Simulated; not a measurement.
Computed results, one entry a study.

A hypothetical structure for NbSn3Se4. It takes space group P-43m (No. 215, cubic). The conventional cell has a = 6.541 Å, b = 6.541 Å, c = 6.541 Å, α = 90.00°, β = 90.00°, γ = 90.00°. Nearest to Sn lie 4 Se at 2.97 Å. Nearest to Nb lie 4 Se at 2.47 Å. Se has 1 Nb at 2.47 Å and 3 Sn at 2.97 Å nearest. Farther neighbours and most contacts between anions are not listed. The calculation used DFT, PBE, plane-wave PAW, files of the set soft_1, scalar-relativistic, no spin, cell and ions relaxed at zero pressure; PAW set soft_1 (and 1 further level or step), with cutoff 420 eV, 4×4×4 k-mesh, Fermi-Dirac occupations, smearing width 0.05 eV, PAW set soft 1 in one of its runs. The space group, relaxed is P-43m and the conventional cell is a = 6.541, b = 6.541, c = 6.541 Å; α = 90.0°, β = 90.0°, γ = 90.0°. The volume per atom is 34.98 Å³ (guess 34.14). It took 2 runs, 71 s in all on 4 threads of Arm Neoverse V1, shared host (the runs of this entry). NbSn3Se4 relaxes to P-43m with a = 6.541, b = 6.541 and c = 6.541 Å. The guessed volume was 2 % too small. Bands cross the Fermi level, so it is a metal or semimetal at this level. The electron count is odd, which forces that without spin polarisation or a larger cell. The runs have no spin, and magnetism wasn't tested.

```
Sn Nb Se
1.0
     6.54071    0.00000    0.00000
     0.00000    6.54071    0.00000
     0.00000    0.00000    6.54071
Sn Nb Se
3 1 4
Direct
  0.00000 0.50000 0.50000
  0.50000 0.00000 0.50000
  0.50000 0.50000 0.00000
  0.00000 0.00000 0.00000
  0.21768 0.21768 0.21768
  0.21768 0.78232 0.78232
  0.78232 0.21768 0.78232
  0.78232 0.78232 0.21768
```

[Logs are printed without paths, hosts, clocks, repeated set-up lines and the standing remarks that a program may print on its own settings, such as how far it seeks lower states.]

[Hosts, paths, dates, database ids (printed as entryN), source tags and the programs' standing remarks are cut or masked in the printed files.]
